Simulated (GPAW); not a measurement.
# STM contrast on 1T-TaS2 monolayer, part 2 of 2

Wanted: filled- and empty-state images of 1T-TaS2 monolayer, with its work function.

GPAW 26.7.0; GPAW, PAW setups; layer in a repeated cell with vacuum, relaxation of atoms and in-plane cell (the session's first sound run).

So far. Step 2 (Relaxation): The relaxation lowered the energy of the cell by 0.528 eV (energies extrapolated to zero smearing; the optimiser's log prints free energies). The largest force left on a free atom is 8.6e-4 eV/Å.

### 3. The slab's potential (continued)

Local density of states summed over the bias window over a1 and a2. Sample bias -1 V, constant height 4.0 Å over the top atom.

Values in units of 1e-6 arbitrary, 16 rows by 16 columns:
```
0.4 0.4 0.5 0.6 0.7 0.8 0.8 0.9 0.9 0.8 0.8 0.7 0.6 0.5 0.4 0.4
0.4 0.5 0.6 0.7 0.8 0.9 0.9 0.9 0.9 0.9 0.8 0.7 0.6 0.5 0.4 0.4
0.5 0.6 0.7 0.8 0.9 0.9 1.0 1.0 0.9 0.9 0.8 0.7 0.6 0.5 0.5 0.5
0.6 0.7 0.8 0.9 0.9 1.0 1.0 1.0 0.9 0.9 0.8 0.7 0.6 0.5 0.5 0.5
0.7 0.8 0.9 0.9 1.0 1.0 1.0 1.0 0.9 0.9 0.8 0.7 0.6 0.6 0.6 0.6
0.7 0.8 0.9 1.0 1.0 1.0 1.0 1.0 0.9 0.8 0.7 0.7 0.6 0.6 0.6 0.7
0.8 0.9 0.9 1.0 1.0 1.0 1.0 0.9 0.9 0.8 0.7 0.7 0.7 0.7 0.7 0.7
0.8 0.9 0.9 0.9 0.9 0.9 0.9 0.9 0.8 0.7 0.7 0.7 0.7 0.7 0.7 0.7
0.8 0.8 0.9 0.9 0.9 0.9 0.8 0.8 0.7 0.7 0.7 0.7 0.7 0.7 0.7 0.7
0.7 0.8 0.8 0.8 0.8 0.8 0.7 0.7 0.7 0.7 0.7 0.7 0.7 0.7 0.7 0.7
0.7 0.7 0.7 0.7 0.7 0.7 0.7 0.7 0.7 0.7 0.7 0.7 0.7 0.7 0.7 0.7
0.6 0.6 0.6 0.6 0.6 0.6 0.6 0.7 0.7 0.7 0.7 0.7 0.7 0.7 0.6 0.6
0.5 0.5 0.5 0.5 0.5 0.6 0.6 0.7 0.7 0.7 0.7 0.7 0.7 0.6 0.6 0.5
0.4 0.4 0.4 0.5 0.5 0.6 0.6 0.7 0.7 0.7 0.7 0.7 0.6 0.6 0.5 0.5
0.4 0.4 0.4 0.5 0.5 0.6 0.7 0.7 0.7 0.7 0.7 0.7 0.6 0.5 0.5 0.4
0.4 0.4 0.4 0.5 0.6 0.7 0.7 0.8 0.8 0.8 0.7 0.7 0.6 0.5 0.4 0.4
```
Columns: a1 from 0 to 0.938; rows upwards: a2 from 0 to 0.938.

Tip height over the top atom over a1 and a2. Sample bias 1.5 V, constant current at the mean current 4.0 Å over the top atom.

Ten even steps from '0' (3.956 Å) to '9' (4.046 Å):
```
0023456666543200
1234577877543210
2346789987643222
3457999997543323
4578999987544334
5679999976543334
5689999865443344
5678987654444444
5677776543444434
5556555444444444
4444444444444444
3333343344444334
2222333344443333
1012233443443322
0002344444444320
0012345555543210
```
Columns: a1 from 0 to 0.938; rows upwards: a2 from 0 to 0.938.

Local density of states summed over the bias window over a1 and a2. Sample bias 1.5 V, constant height 4.0 Å over the top atom.

Values in units of 1e-6 arbitrary, 16 rows by 16 columns:
```
6.5 6.6 6.8 7.0 7.2 7.4 7.5 7.5 7.5 7.5 7.4 7.2 7.0 6.8 6.6 6.5
6.7 6.8 7.0 7.2 7.4 7.6 7.7 7.8 7.7 7.6 7.4 7.2 7.0 6.8 6.7 6.6
6.8 7.0 7.2 7.5 7.7 7.8 7.9 7.9 7.8 7.7 7.5 7.2 7.0 6.8 6.8 6.8
7.0 7.2 7.4 7.7 7.9 8.0 8.0 8.0 7.9 7.7 7.4 7.2 7.0 6.9 6.9 6.9
7.2 7.4 7.6 7.8 8.0 8.0 8.0 8.0 7.8 7.6 7.4 7.2 7.1 7.0 7.0 7.1
7.3 7.5 7.7 7.9 8.0 8.0 8.0 7.9 7.7 7.5 7.3 7.2 7.1 7.0 7.1 7.2
7.3 7.5 7.8 7.9 8.0 8.0 7.9 7.8 7.5 7.3 7.2 7.1 7.1 7.1 7.1 7.2
7.3 7.5 7.7 7.8 7.9 7.8 7.7 7.5 7.3 7.1 7.1 7.1 7.1 7.1 7.1 7.1
7.3 7.5 7.6 7.7 7.7 7.6 7.5 7.3 7.1 7.1 7.1 7.1 7.1 7.1 7.1 7.1
7.3 7.4 7.4 7.5 7.4 7.4 7.3 7.2 7.1 7.1 7.1 7.1 7.1 7.1 7.1 7.2
7.2 7.2 7.2 7.2 7.2 7.2 7.2 7.1 7.1 7.1 7.1 7.1 7.1 7.1 7.1 7.2
7.0 7.0 7.0 7.0 7.0 7.1 7.1 7.1 7.1 7.1 7.1 7.1 7.1 7.1 7.1 7.1
6.8 6.8 6.8 6.8 6.9 7.0 7.0 7.1 7.1 7.1 7.1 7.1 7.1 7.0 7.0 6.9
6.7 6.6 6.7 6.8 6.9 7.0 7.1 7.1 7.1 7.1 7.1 7.1 7.1 7.0 6.9 6.8
6.5 6.5 6.6 6.8 6.9 7.1 7.2 7.2 7.1 7.1 7.2 7.2 7.1 6.9 6.8 6.6
6.5 6.5 6.7 6.8 7.0 7.2 7.3 7.3 7.3 7.3 7.3 7.2 7.0 6.8 6.7 6.5
```
Columns: a1 from 0 to 0.938; rows upwards: a2 from 0 to 0.938.

The potential is flat to 6.0e-5 eV/Å where it is read, so the vacuum is wide enough.

### 4. A changed run

One more run, with changed settings.

File run.py:

```python
import json
import numpy as np
from ase import Atoms
from gpaw import GPAW, PW

slab = Atoms(
    ['S', 'Ta', 'S'],
    positions=[
        [1.68968, 0.97553, 7.00000],
        [0.00000, -0.00000, 8.53586],
        [-0.00000, 1.95107, 10.07171]],
    cell=[[3.37936, 0.0, 0.0], [-1.68968, 2.92661, 0.0], [0.0, 0.0, 17.0717]],
    pbc=[True, True, False])

slab.calc = GPAW(mode=PW(400), xc='PBE', kpts={'size': (9, 9, 1), 'gamma': True},
                 occupations={'name': 'fermi-dirac', 'width': 2.0}, nbands='160%',
                 convergence={'density': 1e-05}, maxiter=100,
                 poissonsolver={'dipolelayer': 'xy'},
                 symmetry={'tolerance': 1e-3}, txt='slab.txt')
result = {}
energy = slab.get_potential_energy()
fermi = slab.calc.get_fermi_level()
v = slab.calc.get_electrostatic_potential().mean((0, 1)) - fermi
n = slab.calc.get_pseudo_density().mean((0, 1))
L = slab.cell[2, 2]
z = np.arange(len(v)) * L / len(v)
low, high = slab.positions[:, 2].min(), slab.positions[:, 2].max()
below, above = np.interp([low - 4.8, high + 4.8], z, v)
slopes = [np.interp(x, z, np.gradient(v, z)) for x in (low - 4.8, high + 4.8)]
eps = np.array([[slab.calc.get_eigenvalues(k, s) for k in range(len(slab.calc.get_ibz_k_points()))]
                for s in range(slab.calc.get_number_of_spins())]) - fermi
top, bottom = eps[eps < 0].max(), eps[eps > 0].min()
dipole = slab.get_dipole_moment()[2]
print(f'energy {energy:.4f} eV, Fermi level {fermi:.4f} eV, dipole {dipole:.5f} e A')
print(f'potential 4.8 A off the faces, from the Fermi level: lower {below:.4f} eV, upper {above:.4f} eV')
print(f'slope of the potential there: lower {slopes[0]:.5f}, upper {slopes[1]:.5f} eV/A')
print(f'nearest levels on the mesh: {top:.4f} and {bottom:.4f} eV')
print('magnetic moment', round(slab.get_magnetic_moment(), 3))
result.update(energy=energy, fermi=fermi, dipole=dipole, below=below, above=above, slopes=slopes, edges=[top, bottom],
              z=z.tolist(), v=v.tolist(), n=n.tolist(), positions=slab.positions.tolist(),
              forces=slab.get_forces(apply_constraint=False).tolist(), moments=slab.get_magnetic_moments().tolist())
json.dump(result, open('result.json', 'w'))
```

Started as:

```sh
$ OMP_NUM_THREADS=1 OPENBLAS_NUM_THREADS=1 python run.py
```

It took 26 s on 1 thread of Arm Neoverse V2, shared host; peak memory 0.17 GiB.

The run finished. A setting was moved off its sound value on purpose, so it serves as a test and not as the result.

The fault put into the input: a smearing of electronvolts (width = 2.0).

### 5. Outcome

- work function, both faces: 5.16 eV
- dipole along the normal: 1.3e-4 e Å
- corrugation at -2 V: 0.270 Å
- corrugation at -1 V: 0.403 Å
- corrugation at 1.5 V: 0.0906 Å

The corrugation at constant current is largest at -1 V, where the tip height varies by 0.40 Å over the cell. Negative sample bias images filled states, positive bias empty ones. The images are of Tersoff-Hamann type: an s-wave tip, no tip-sample forces, heights closer than in a microscope. The cell holds an odd number of electrons, so without spin polarisation it must come out metallic and without a moment, whatever its true state. The layer's cell and atoms come from the relaxation; spin-orbit coupling and temperature are left out.

[Logs are printed without paths, hosts, clocks, repeated set-up lines and the standing remarks that a program may print on its own settings, such as how far it seeks lower states.]

[Hosts, paths, dates, database ids (printed as entryN), source tags and the programs' standing remarks are cut or masked in the printed files.]
